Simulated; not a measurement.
# KCaF3 (model cell, started as cubic perovskite with Ca in the octahedra), mode at q = (0, -0.5, -0.5) of 111.3i cm⁻¹, pattern of space group no. 127: energy from the parent against largest atomic shift, fitted and tested on a withheld row

System: KCaF3 (model cell, started as cubic perovskite with Ca in the octahedra), mode at q = (0, -0.5, -0.5) of 111.3i cm⁻¹, pattern of space group no. 127, 2 K, 2 Ca and 6 F in the cell. Cell as run: a = 4.321, b = 6.110, c = 6.110 Å, angles 90.0, 90.0, 90.0°, 10 atoms. From the study “What KCaF3 (model cell, started as cubic perovskite with Ca in the octahedra) distorts into”.

Method: DFT LDA, scalar-relativistic, plane waves, PAW. Settings shared by all rows: cutoff 420 eV. Of the 5 patterns followed to their end from this parent, this one ends 4.61 meV/atom above the lowest, Imma. Another end point lies within 1 meV/atom; how such a difference moves with mesh and cutoff was not tested. Each path keeps the symmetry of its pattern, so a lower phase may lie along a pattern not tried. The starting cell was built on a prototype and not taken from a measurement, so the phase need not exist.

The table, with one value held back:

```
largest atomic shift (Å)  energy from the parent (meV/atom)
                       0                               0.00
                    0.04                              -0.28
                    0.08                              -1.10
                    0.14                              -3.27
                    0.22                                  ?
                    0.32                             -14.34
                    0.45                             -22.21
                     0.6                             -23.46
```

**Question.** What energy from the parent should the row at largest atomic shift = 0.22 Å hold? Fit a suitable law to the other rows.

**Law.** Measured from the parent, where it is zero, the energy is expanded in even powers of the amplitude, as for a mode whose two signs are alike. In symbols, E = c2 u² + c4 u⁴ + c6 u⁶, with energy from the parent in meV/atom.

**Fit.** Least squares on 6 rows gives c2 = -172.905, c4 = 328.983 and c6 = -82.5285.

```
largest atomic shift (Å)  computed      fit  computed − fit
                    0.04     -0.28   -0.276          -0.004
                    0.08     -1.10   -1.093          -0.007
                    0.14     -3.27   -3.263          -0.007
                    0.32    -14.34  -14.344           0.004
                    0.45    -22.21  -22.208          -0.002
                     0.6    -23.46  -23.460           0.000
```

The quadratic term is negative, so the parent is unstable along this mode; the fit's minimum lies at u = 0.544 Å, 24.5 meV/atom down.

**Prediction.** At largest atomic shift = 0.22 Å the law predicts -7.607 meV/atom. The computed value is -7.62 meV/atom, 0.013 below the prediction (0.2 % of it). The row lies between fitted rows, so this is an interpolation. The miss is 2.7 times the rms residual of the fit, 0.005.

Measured cost of this study's runs, whether or not they are used above (LDA, KCaF3, cutoff 420 eV), all on 4 threads of Arm Neoverse V1, shared host:

| run | atoms | k-mesh | q-mesh | runs | wall time |
| --- | --- | --- | --- | --- | --- |
| SCF | 5 | 4×4×4 | – | 1 | 1 s |
| cell relaxation | 5 | 4×4×4 | – | 1 | 3.3 s |
| cell relaxation | 5 | 6×6×6 | – | 1 | 2.1 s |
| cell relaxation | 5 | 8×8×8 | – | 1 | 3 s |
| DFPT phonons | 5 | 8×8×8 | – | 1 | 54 s |
| DFPT phonons | 5 | 8×8×8 | 4×4×4 | 1 | 12 min |
| SCF | 10 | 6×6×6 | – | 24 | 2.1 to 5.8 s each |
| cell relaxation | 10 | 6×6×6 | – | 6 | 9.7 to 53 s each |
| DFPT phonons | 10 | 6×6×6 | – | 3 | 5 to 9.4 min each |
| SCF | 20 | 4×4×4 | – | 9 | 6.9 to 9.7 s each |
| cell relaxation | 20 | 4×4×4 | – | 1 | 85 s |
| SCF | 10 | 6×4×4 | – | 8 | 3.2 to 3.4 s each |

[Logs are printed without paths, hosts, clocks, repeated set-up lines and the standing remarks that a program may print on its own settings, such as how far it seeks lower states.]

[Hosts, paths, dates, database ids (printed as entryN), source tags and the programs' standing remarks are cut or masked in the printed files.]
